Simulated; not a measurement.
# AgI (model cell, started as NiAs type): phonon inputs changed, part 2 of 3

Aim: a phonon run on AgI (model cell, started as NiAs type) at the usual settings, then tests of other inputs against it.

DFT PBEsol, scalar-relativistic, plane waves, PAW; PAW set soft_1.

So far. Step 2 (Linear response at the zone centre): Before it was imposed, the acoustic sum rule was missed by 2.0e-4 eV/Å² and the charge sum rule by 0.13 e. The charge miss is large and points to the mesh or the basis. The lowest optical mode is real, 27.1 cm⁻¹.

The structure was built from a prototype and need not be the compound's stable phase.

## (3) Phonons on a q mesh

Stability and thermal properties need the whole zone. Linear response on a 3×3×2 q mesh gives force constants as far as a supercell of that size would, and the tensors from the zone-centre run are typed in so that the long-range dipole term is interpolated apart.

Contents of input.yaml:

```yaml
crystal:
  lattice:
    - [4.4190665194, -2.7759e-06, 0.0]
    - [-2.2095308556, 3.8270252548, 0.0]
    - [0.0, 0.0, 6.4111453525]
  atoms:
    - { symbol: Ag, position: [0.0, 0.0, 0.0] }
    - { symbol: Ag, position: [0.0, 0.0, 0.5] }
    - { symbol: I, position: [0.3333333333, 0.6666666667, 0.25] }
    - { symbol: I, position: [0.6666666667, 0.3333333333, 0.75] }
kpoints:
  mp_grid: { grid: [6, 6, 4] }
hamiltonian:
  xc: pbesol
  pseudopotentials: { kind: paw, paw: { folder: soft_1 }, xc_functional: pbe }
scf:
  occupations: { method: fixed }
output:
  eigenvalues: true
phonons:
  method: dfpt
  qmesh: [3, 3, 2]
  temperatures: { t_max: 1000, t_step: 50 }
  qpath:
    path:
      - [[0.0, 0.0, 0.0], [0.5, 0.0, 0.0], [0.33333333, 0.33333333, 0.0], [0.0, 0.0, 0.0], [0.0, 0.0, 0.5], [0.5, 0.0, 0.5], [0.33333333, 0.33333333, 0.5], [0.0, 0.0, 0.5]]
      - [[0.5, 0.0, 0.5], [0.5, 0.0, 0.0]]
      - [[0.33333333, 0.33333333, 0.5], [0.33333333, 0.33333333, 0.0]]
    npoints: 10
  non_analytic_term:
    high_frequency_dielectric_tensor: [[8.3391, 0.0, 0.0], [0.0, 8.3391, 0.0], [0.0, 0.0, 8.6927]]
    born_effective_charges:
      - { species: Ag, tensor: [[1.7067, 0.0, 0.0], [0.0, 1.7067, 0.0], [0.0, 0.0, 1.6776]] }
      - { species: Ag, tensor: [[1.7067, 0.0, 0.0], [0.0, 1.7067, 0.0], [0.0, 0.0, 1.6776]] }
      - { species: I, tensor: [[-1.7067, 0.0, 0.0], [0.0, -1.7067, 0.0], [0.0, 0.0, -1.6776]] }
      - { species: I, tensor: [[-1.7067, 0.0, 0.0], [0.0, -1.7067, 0.0], [0.0, 0.0, -1.6776]] }
    source: "zone-centre run at this cell"
```

Launch:

```bash
$ dft run input.yaml --threads 4 --pin off --max-ram 10240MiB --backend cpu --events-out ev --progress --plain --runs-dir out
```

Numbers of over 12 decimals in the logs are rounded to 6 here.

The program printed:

```text
Warning: phonons: the dynamical matrix that this run interpolates holds no multipole term above the dipole-dipole one, and a site of this crystal is no centre of inversion, so its interpolated transverse optical and acoustic branches and sound speeds can stay off near Gamma, and the density of states and the thermodynamics with them. What a run solves at a wave vector of phonons.qpoints, Gamma apart, where the deck admits one, is free of this, and under fd what a larger phonons.supercell samples
[...]
Crystal: 4 atoms, lattice volume = 108.424 Å³
Basis set: ecut = 420 eV, 2151 PW (Γ), exchange–correlation on 60×60×96 points (8 copies of the dense FFT grid, shifted against one another)
Bands: 44, of which v1, the nominal top of the filled ones, is band 36 counted from 1 (35 counted from 0)
Symmetry: 24 space group operations
k-points: 21 of 144
[...]
SCF iter   1: F=—  HF=-29911.440434 eV  |F-HF|=—  |Δ(HF+E_count)|=         —  Δρ=5.05e-2  dr2=4.57e0  ethr=3.10e-3  ⟨swp⟩=4.8  Hψ=2894  notcnv=0  defer=122
[...]
SCF iter  12: F=-29909.926347 eV  HF=-29909.926347 eV  |F-HF|=7.28e-12  |Δ(HF+E_count)|=    0.00e0  Δρ=2.64e-8  dr2=7.28e-13  ethr=1.00e-12  ⟨swp⟩=5.8  Hψ=3771  notcnv=0
SCF 1 converged in 12 iterations: F = -29909.926347 eV  dr2 = 7.28e-13
[...]
NSCF: frozen V_eff on 21 k-points
[...]
DFPT response loops at q = (0, 0, 0) (fractional): preconditioner auto → Resta (q_TF=auto, 2.548 Å⁻¹)  ε∞=9.5 (no band partly filled); β = 1.00, the filter's whole step (`scf.mixing.beta` (0.50) is not read by the response loops at its default; to damp them type it under 1.00, their step now; it binds the ground state too); Broyden in place of MSR1
[...]
SCF converged after 12 iterations
Free energy (F): -29909.926347 eV
[...]
Internal energy: -29909.926347 eV  (E = F + TS)
E sigma→0 (E₀):  -29909.926347 eV
Fermi energy:    10.100089 eV
[...]
--- Band table (eV; the first three rows and the last of 21) ---
  k-point 0: bands = [... 32 lower, 8.3613, 9.1105, 9.9299, 9.9299, 10.7622, 12.6388, 15.3303, 15.3303, ... 4 higher]
  k-point 1: bands = [... 32 lower, 8.7419, 8.7419, 9.7845, 9.7845, 11.7351, 12.8406, 15.3875, 15.3875, ... 4 higher]
  k-point 2: bands = [... 32 lower, 9.3541, 9.3541, 9.3541, 9.3541, 12.7561, 12.7561, 15.7408, 15.7408, ... 4 higher]
  k-point 20: bands = [... 32 lower, 7.4315, 7.4315, 10.0086, 10.0086, 13.6776, 13.6776, 14.4958, 14.4958, ... 4 higher]
--- Phonons (Γ-DFPT): 4 representative perturbations + reference (Σ response iterations 13) ---
  ASR residual: 1.114e-4 → 0.000e0 eV/Å²; symmetrization residual: 4.824e-5 eV/Å²
  ASR residual per site (eV/Å²): 1.11e-4 1.11e-4 6.05e-5 6.05e-5
[...]
--- Phonons (arbitrary-q DFPT): 6 irreducible q on the 3×3×2 mesh ---
  q = [0.0000, 0.0000, 0.0000] (star 1, of the zone-centre solve; hermiticity 3.13e-5, symmetrization 2.74e-6): -0.00 -0.00 0.00 27.14 50.03 50.03 64.81 64.81 64.89 69.55 69.55 109.88
  q = [0.0000, 0.0000, -0.5000] (star 1, 4 solved perturbations in 181 linear systems a pass and spin channel, the states on 76 of 144 k-point pairs; hermiticity 1.04e-5, symmetrization 1.48e-6): 27.52 27.52 27.52 27.52 53.05 53.05 69.95 69.95 69.95 69.95 91.90 91.90
[...]
sum rule: each row above includes the acoustic sum rule's correction from the zone centre's row sums; it moved no ω² by more than (0.53 cm⁻¹)²
  mesh force constants: q→R imaginary residual 0.00e0; ASR residual 1.114e-4 → 0.000e0 eV/Å²; symmetrization residual 3.553e-15 eV/Å²
  interpolated dispersion: 94 rows × 12 modes
  density of states and harmonic sums: on the 18×18×10 q-mesh, interpolated from the force constants of a 3×3×2 supercell (with the dipole–dipole term of supplied tensors)
  largest difference from the sums on the solved wave vectors: F 6.84e-2 eV, S 8.45e-5 and C_V 1.76e-5 eV/K
  zero-point energy: 0.045546 eV/cell   skipped modes (ω ≤ 0): 94, of them read as no rigid motion or as one in doubt: 91 (4.639e-1 modes/cell left out, lowest -31.60 cm⁻¹)   left out of the sums: 3.87e-2 of the cell's modes: C_V's classical limit lies that fraction below 3 k_B per atom; for a crystal, a wire or a layer, F and S can be off by more, and a phonons.interpolated_qmesh denser along its periods is the remedy for the sampling
```

It took 5.3 min on 4 threads of Arm Neoverse V2, shared host; peak memory 1.8 GiB.

Numbers from this step:

| Quantity | Value |
| --- | --- |
| sum-rule residual before enforcement | 1.11e-4 eV/Å² |
| lowest frequency on the path | -31.60 cm⁻¹ |
| highest frequency on the path or at a solved wavevector | 115.1 cm⁻¹ |
| lowest mode on the q mesh (acoustic modes at Γ apart) | -31.6 cm⁻¹ |

Frequencies (cm⁻¹) solved at each irreducible wavevector; negative means imaginary. Frequencies by wavevector, by row:

```tsv
q in reciprocal lattice units	star	mode 1	mode 2	mode 3	mode 4	mode 10	mode 11	mode 12
0 0 0	1	0	0	0	27.1	69.5	69.5	109.9
0 0 -0.5	1	27.5	27.5	27.5	27.5	70	91.9	91.9
0 0.3333 0	6	20.8	23	24.1	45.3	96.8	102.4	107.7
0 0.3333 -0.5	6	13.8	13.8	35.6	35.6	79.2	106.6	106.6
0.3333 0.3333 0	2	-31.6	30.2	49.1	49.1	94.4	94.4	107.4
0.3333 0.3333 -0.5	2	16.7	16.7	29.4	29.4	101.9	110	110
```

Symmetry leaves 6 wavevectors to solve. The lowest mode among them, the acoustic zeros apart, lies at q = (0.333, 0.333, 0) and is imaginary, 31.6i cm⁻¹, so the energy falls along it.

## (4) Test: a larger cell

The change under test: a larger cell. A larger cell should soften most modes. Against the base run the input also has a 2×2×2 q mesh, its own field response in place of the typed tensors and a cap on SCF iterations.

Contents of input.yaml:

```yaml
crystal:
  lattice:
    - [4.6842105105, -2.9425e-06, 0.0]
    - [-2.342102707, 4.0566467701, 0.0]
    - [0.0, 0.0, 6.7958140736]
  atoms:
    - { symbol: Ag, position: [0.0, 0.0, 0.0] }
    - { symbol: Ag, position: [0.0, 0.0, 0.5] }
    - { symbol: I, position: [0.3333333333, 0.6666666667, 0.25] }
    - { symbol: I, position: [0.6666666667, 0.3333333333, 0.75] }
kpoints:
  mp_grid: { grid: [6, 6, 4] }
hamiltonian:
  xc: pbesol
  pseudopotentials: { kind: paw, paw: { folder: soft_1 }, xc_functional: pbe }
scf:
  occupations: { method: fixed }
  max_iter: 50
output:
  eigenvalues: true
phonons:
  method: dfpt
  dielectric: true
  rigid_motions: translations
  qmesh: [2, 2, 2]
  temperatures: { t_max: 1000, t_step: 50 }
  qpath:
    path:
      - [[0.0, 0.0, 0.0], [0.5, 0.0, 0.0], [0.33333333, 0.33333333, 0.0], [0.0, 0.0, 0.0], [0.0, 0.0, 0.5], [0.5, 0.0, 0.5], [0.33333333, 0.33333333, 0.5], [0.0, 0.0, 0.5]]
      - [[0.5, 0.0, 0.5], [0.5, 0.0, 0.0]]
      - [[0.33333333, 0.33333333, 0.5], [0.33333333, 0.33333333, 0.0]]
    npoints: 10
```

The program printed:

```text
[...]
Crystal: 4 atoms, lattice volume = 129.135 Å³
Basis set: ecut = 420 eV, 2537 PW (Γ), exchange–correlation on 64×64×96 points (8 copies of the dense FFT grid, shifted against one another)
Bands: 44, of which v1, the nominal top of the filled ones, is band 36 counted from 1 (35 counted from 0)
Symmetry: 24 space group operations
k-points: 47 of 144 (irreducible under 2 space group operations, time reversal used)
[...]
SCF iter   1: F=—  HF=-29911.255352 eV  |F-HF|=—  |Δ(HF+E_count)|=         —  Δρ=4.96e-2  dr2=5.42e0  ethr=3.10e-3  ⟨swp⟩=5.0  Hψ=6472  notcnv=0  defer=280
[...]
SCF iter  11: F=-29909.523769 eV  HF=-29909.523769 eV  |F-HF|=5.09e-11  |Δ(HF+E_count)|=  1.67e-10  Δρ=2.67e-7  dr2=8.01e-11  ethr=1.00e-12  ⟨swp⟩=16.8  Hψ=14482  notcnv=0
SCF 1 converged in 11 iterations: F = -29909.523769 eV  dr2 = 8.01e-11
[...]
Bands: 37, of which v1, the nominal top of the filled ones, is band 36 counted from 1 (35 counted from 0)
k-points: 168
[...]
Eigensolver: Dense (168 Hₖ)
SCF iter   1: F=—  HF=-29909.419019 eV  |F-HF|=—  |Δ(HF+E_count)|=         —  Δρ=3.29e-4  dr2=6.43e-5  ethr=1.00e-1
[...]
SCF iter   5: F=-29909.419030 eV  HF=-29909.419030 eV  |F-HF|=2.36e-8  |Δ(HF+E_count)|=   1.35e-7  Δρ=2.90e-6  dr2=2.28e-8  ethr=2.01e-10
SCF 1 converged in 5 iterations: F = -29909.419030 eV  dr2 = 2.28e-8
[...]
SCF converged after 11 iterations
Free energy (F): -29909.523769 eV
[...]
Internal energy: -29909.523769 eV  (E = F + TS)
E sigma→0 (E₀):  -29909.523769 eV
Fermi energy:    7.154359 eV
[...]
--- Band table (eV; the first three rows and the last of 47) ---
  k-point 0: bands = [... 32 lower, 5.9348, 6.5016, 7.0214, 7.0214, 7.6837, 10.2002, 12.7512, 12.7512, ... 4 higher]
  k-point 1: bands = [... 32 lower, 6.1854, 6.1854, 6.9166, 6.9166, 8.5494, 10.1347, 12.7932, 12.7932, ... 4 higher]
  k-point 2: bands = [... 32 lower, 6.6107, 6.6107, 6.6107, 6.6107, 9.5879, 9.5879, 13.0869, 13.0869, ... 4 higher]
  k-point 46: bands = [... 32 lower, 5.1257, 5.9301, 6.1611, 6.9501, 9.6964, 10.4240, 12.0098, 12.9985, ... 4 higher]
[...]
ASR residual: 2.172e-4 → 0.000e0 eV/Å²; symmetrization residual: 2.422e-4 eV/Å²
  ASR residual per site (eV/Å²): 2.17e-4 2.17e-4 8.55e-5 8.55e-5
[...]
ε∞ (high-frequency dielectric tensor):
        7.383828    -0.000000     0.000000
       -0.000000     7.383828     0.000000
        0.000000     0.000000     7.251589
[...]
Born effective charges Z* (e; rows j = field, columns β = displacement):
    site 0:
         1.77536   -0.00000   -0.00000
        -0.00000    1.77536    0.00000
        -0.00000   -0.00000    1.64497
    site 1:
         1.77536   -0.00000    0.00000
        -0.00000    1.77536   -0.00000
         0.00000    0.00000    1.64497
    site 2:
        -1.77536    0.00000   -0.00000
         0.00000   -1.77536   -0.00000
         0.00000    0.00000   -1.64497
    site 3:
        -1.77536    0.00000   -0.00000
         0.00000   -1.77536   -0.00000
         0.00000    0.00000   -1.64497
  Z* charge neutrality: 1.048e-2 e pre-enforcement
[...]
optical modes at Γ without the LO–TO term, one row a degenerate level:
      ω (cm⁻¹)  modes    IR ((D/Å)²/amu)
        -51.74      1             2.1413
        -32.73      2             4.9885
        -23.96      2             0.0000
         17.66      1             0.0000
         20.03      2             0.0000
         77.26      1             0.0000
  optical modes at Γ + LO–TO along q̂ = [1.0000, 0.0000, 0.0000]:
      ω (cm⁻¹)  modes    IR ((D/Å)²/amu)
        -51.74      1             2.1413
        -32.73      1             2.4943
        -23.96      2             0.0000
         17.66      1             0.0000
         20.03      2             0.0000
         67.14      1             2.4943
         77.26      1             0.0000
  optical modes at Γ + LO–TO along q̂ = [0.0000, 1.0000, 0.0000]:
      ω (cm⁻¹)  modes    IR ((D/Å)²/amu)
        -51.74      1             2.1413
        -32.73      1             2.4943
        -23.96      2             0.0000
         17.66      1             0.0000
         20.03      2             0.0000
         67.14      1             2.4943
         77.26      1             0.0000
  optical modes at Γ + LO–TO along q̂ = [0.0000, 0.0000, 1.0000]:
      ω (cm⁻¹)  modes    IR ((D/Å)²/amu)
        -32.73      2             4.9885
        -23.96      2             0.0000
         17.66      1             0.0000
         20.03      2             0.0000
         46.90      1             2.1413
         77.26      1             0.0000
--- Phonons (arbitrary-q DFPT): 4 irreducible q on the 2×2×2 mesh ---
[...]
interpolated dispersion: 94 rows × 12 modes
[...]
```

The job ended after 4.1 min (4 threads; peak memory 2 GiB; 16 min of CPU time).

The run finished. A setting was moved off its sound value on purpose, so it serves as a test and not as the result.

The fault put into the input: a cell 6 % too long on each side.

## (5) Test: a typed displacement of 0.01 Å

The change under test: a typed displacement of 0.01 Å. A short step drowns in force noise and a long one picks up anharmonic terms. Against the base run the input also has finite displacements, to which this key belongs, in place of linear response, in the unit cell and no typed dielectric and Born tensors.

input.yaml, the sections that differ from step 4:

```yaml
crystal:
  lattice:
    - [4.4190665194, -2.7759e-06, 0.0]
    - [-2.2095308556, 3.8270252548, 0.0]
    - [0.0, 0.0, 6.4111453525]
  atoms:
    - { symbol: Ag, position: [0.0, 0.0, 0.0] }
    - { symbol: Ag, position: [0.0, 0.0, 0.5] }
    - { symbol: I, position: [0.3333333333, 0.6666666667, 0.25] }
    - { symbol: I, position: [0.6666666667, 0.3333333333, 0.75] }
scf:
  occupations: { method: fixed }
phonons:
  method: fd
  supercell: [1, 1, 1]
  amplitude: 0.01
# kpoints, hamiltonian, output: as in step 4
```

The program printed:

```text
[...]
Crystal: 4 atoms, lattice volume = 108.424 Å³
Basis set: ecut = 420 eV, 2151 PW (Γ), exchange–correlation on 60×60×90 points (8 copies of the dense FFT grid, shifted against one another)
Bands: 44, of which v1, the nominal top of the filled ones, is band 36 counted from 1 (35 counted from 0)
Symmetry: 24 space group operations
k-points: 21 of 144
[...]
SCF iter   1: F=—  HF=-29911.440440 eV  |F-HF|=—  |Δ(HF+E_count)|=         —  Δρ=5.05e-2  dr2=4.57e0  ethr=3.10e-3  ⟨swp⟩=4.8  Hψ=2894  notcnv=0  defer=122
[...]
SCF iter  10: F=-29909.926347 eV  HF=-29909.926347 eV  |F-HF|=7.28e-12  |Δ(HF+E_count)|=   3.10e-9  Δρ=3.33e-7  dr2=1.29e-10  ethr=1.39e-12  ⟨swp⟩=15.4  Hψ=5347  notcnv=0
SCF 1 converged in 10 iterations: F = -29909.926347 eV  dr2 = 1.29e-10
[...]
Symmetry: 2 space group operations
k-points: 47 of 144 (time reversal used)
[...]
iter 1 solved again at ethr=6.61e-8 eV; its pass at ethr=3.10e-3 eV (dr2=4.76e-5 eV) is discarded
SCF iter   1: F=—  HF=-29909.926355 eV  |F-HF|=—  |Δ(HF+E_count)|=         —  Δρ=3.51e-4  dr2=1.53e-4  ethr=6.61e-8  ⟨swp⟩=3.0  Hψ=9515  notcnv=0  defer=282
eigensolver tolerance schedule calibrated: the retry pair's looser diagonalisation under-reported the residual by θ = 0.69 (0.15/decade); ethr = c·dr2/N_el runs at the constant in force after the calibration composes with the one it found (an armed cap, an earlier calibration), c = 4.6e-2
[...]
SCF iter   2: F=—  HF=-29909.926311 eV  |F-HF|=—  |Δ(HF+E_count)|=   4.36e-5  Δρ=1.50e-4  dr2=2.99e-5  ethr=6.61e-8  ⟨swp⟩=2.1  Hψ=3148  notcnv=0  defer=274
[...]
SCF iter   7: F=-29909.926298 eV  HF=-29909.926298 eV  |F-HF|=2.91e-11  |Δ(HF+E_count)|=  1.24e-10  Δρ=1.61e-7  dr2=4.22e-11  ethr=1.00e-12  ⟨swp⟩=5.0  Hψ=6899  notcnv=0
SCF 2 converged in 7 iterations: F = -29909.926298 eV  dr2 = 4.22e-11
[...]
SCF iter   8: F=-29909.926248 eV  HF=-29909.926248 eV  |F-HF|=3.64e-12  |Δ(HF+E_count)|=  4.00e-11  Δρ=1.03e-7  dr2=1.03e-11  ethr=1.00e-12  ⟨swp⟩=4.5  Hψ=6932  notcnv=0
SCF 3 converged in 8 iterations: F = -29909.926248 eV  dr2 = 1.03e-11
[...]
SCF iter   5: F=-29909.926249 eV  HF=-29909.926249 eV  |F-HF|=0.00e0  |Δ(HF+E_count)|=  3.64e-12  Δρ=8.54e-8  dr2=1.25e-11  ethr=1.00e-12  ⟨swp⟩=4.0  Hψ=6487  notcnv=0
SCF 4 converged in 5 iterations: F = -29909.926249 eV  dr2 = 1.25e-11
SCF converged after 10 iterations
Free energy (F): -29909.926347 eV
[...]
Internal energy: -29909.926347 eV  (E = F + TS)
E sigma→0 (E₀):  -29909.926347 eV
Fermi energy:    10.100091 eV
[...]
--- Band table (eV; the first three rows and the last of 21) ---
  k-point 0: bands = [... 32 lower, 8.3613, 9.1105, 9.9299, 9.9299, 10.7622, 12.6388, 15.3303, 15.3303, ... 4 higher]
  k-point 1: bands = [... 32 lower, 8.7419, 8.7419, 9.7845, 9.7845, 11.7351, 12.8406, 15.3875, 15.3875, ... 4 higher]
  k-point 2: bands = [... 32 lower, 9.3541, 9.3541, 9.3541, 9.3541, 12.7561, 12.7561, 15.7408, 15.7408, ... 4 higher]
  k-point 20: bands = [... 32 lower, 7.4315, 7.4315, 10.0086, 10.0086, 13.6776, 13.6776, 14.4958, 14.4958, ... 4 higher]
--- Phonons: 3 displaced members + reference (amplitude 0.01 Å, Σ member SCF iterations 20) ---
  symmetry images taken by strict's conditions (phonons.symmetry_images: auto; settled by no image being taken that strict refuses)
  ASR residual: 3.068e-4 → 0.000e0 eV/Å²; symmetrization residual: 1.418e-4 eV/Å²
  largest component of a force at the reference: 9.3e-17 eV/Å
  ASR residual per site (eV/Å²): 6.31e-5 6.31e-5 3.07e-4 3.07e-4
[...]
zero-point energy: 0.041244 eV/cell   skipped modes (ω ≤ 0): 3   left out of the sums: 9.77e-5 of the cell's modes: C_V's classical limit lies that fraction below 3 k_B per atom; for a crystal, a wire or a layer, F and S can be off by more, and a phonons.interpolated_qmesh denser along its periods is the remedy for the sampling
```

Elapsed: 15 s, on 4 threads; peak memory 0.5 GiB; 56 s of CPU time.

This step gave:

| Quantity | Value |
| --- | --- |
| sum-rule residual before enforcement | 3.07e-4 eV/Å² |
| lowest optical zone-centre mode | 27.16 cm⁻¹ |

Without the LO-TO term. Patterns of degenerate modes are one choice out of their space. The modes at Γ (shares of kinetic energy by element, %):

```tsv
mode	frequency (cm⁻¹)	symmetry	Ag %	I %
1	0.0	acoustic	46	54
2	0.0	acoustic	46	54
3	0.0	acoustic	46	54
4	27.2	A2u	54	46
5	50.0	E2u	100	0
6	50.0	E2u	100	0
7	64.8	E2g	0	100
8	64.8	E2g	0	100
9	64.9	B2u	100	0
10	69.5	E1u	54	46
11	69.5	E1u	54	46
12	109.9	B1g	0	100
```

With finite displacements and a typed displacement of 0.01 Å in place of linear response, the modes at Γ move by less than 0.1 cm⁻¹.

[end of part 2 of 3]

[Logs are printed without paths, hosts, clocks, repeated set-up lines and the standing remarks that a program may print on its own settings, such as how far it seeks lower states.]

[Hosts, paths, dates, database ids (printed as entryN), source tags and the programs' standing remarks are cut or masked in the printed files.]
